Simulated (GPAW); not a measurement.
Planning a run of GPAW 26.7.0 on Al3BP4 (ordered alloy, started on the zincblende lattice) (P-43m). The input:

The structure was built from a prototype and need not be the compound's stable phase.

```python
import json
import numpy as np
from gpaw.mpi import world
from gpaw.response.g0w0 import G0W0

gw = G0W0('full.gpw',
    filename='gw',
    kpts=[0, 3],
    bands=(14, 18),
    ecut=65,
    nbands=175,
    integrate_gamma='WS',
    ppa=True)
gw.calculate()
res = {mode: {k: v for k, v in r.items() if k != 'sigma_eskwn'}
       for mode, r in gw.all_results.items()}

if world.rank == 0:
    with open('result.json', 'w') as f:
        json.dump(res, f, default=lambda x: x.tolist())
```

```sh
mpirun -n 4 gpaw python run.py
```

The stored states that it reads are on a 2×2×2 mesh. It takes space group P-43m (No. 215, cubic). The conventional cell has a = 5.280 Å, b = 5.280 Å, c = 5.280 Å, α = 90.00°, β = 90.00°, γ = 90.00°. Nearest to B lie 4 P at 2.07 Å. Nearest to P lie 1 B at 2.07 Å and 3 Al at 2.37 Å. Al has 4 P at 2.37 Å nearest. Farther neighbours are not listed.

**Question.** Estimate wall time and host memory on 4 MPI ranks of Arm Neoverse V1, shared host.

It took 18 s; on shared hardware allow 9 s to 36 s. Peak host memory was 1.6 GiB.

The screening grows as filled bands × empty bands × pairs of k points, times the square of the screening basis for the matrix.

[Paths, hosts, dates, memory and timing lines, banners, echoed tables and standing remarks are left out of the program output.]

[Logs are printed without paths, hosts, clocks, repeated set-up lines and the standing remarks that a program may print on its own settings, such as how far it seeks lower states.]

[Runs of the session that timed out or met a known fault of the program may be left out.]

[Hosts, paths, dates, database ids (printed as entryN), source tags and the programs' standing remarks are cut or masked in the printed files.]
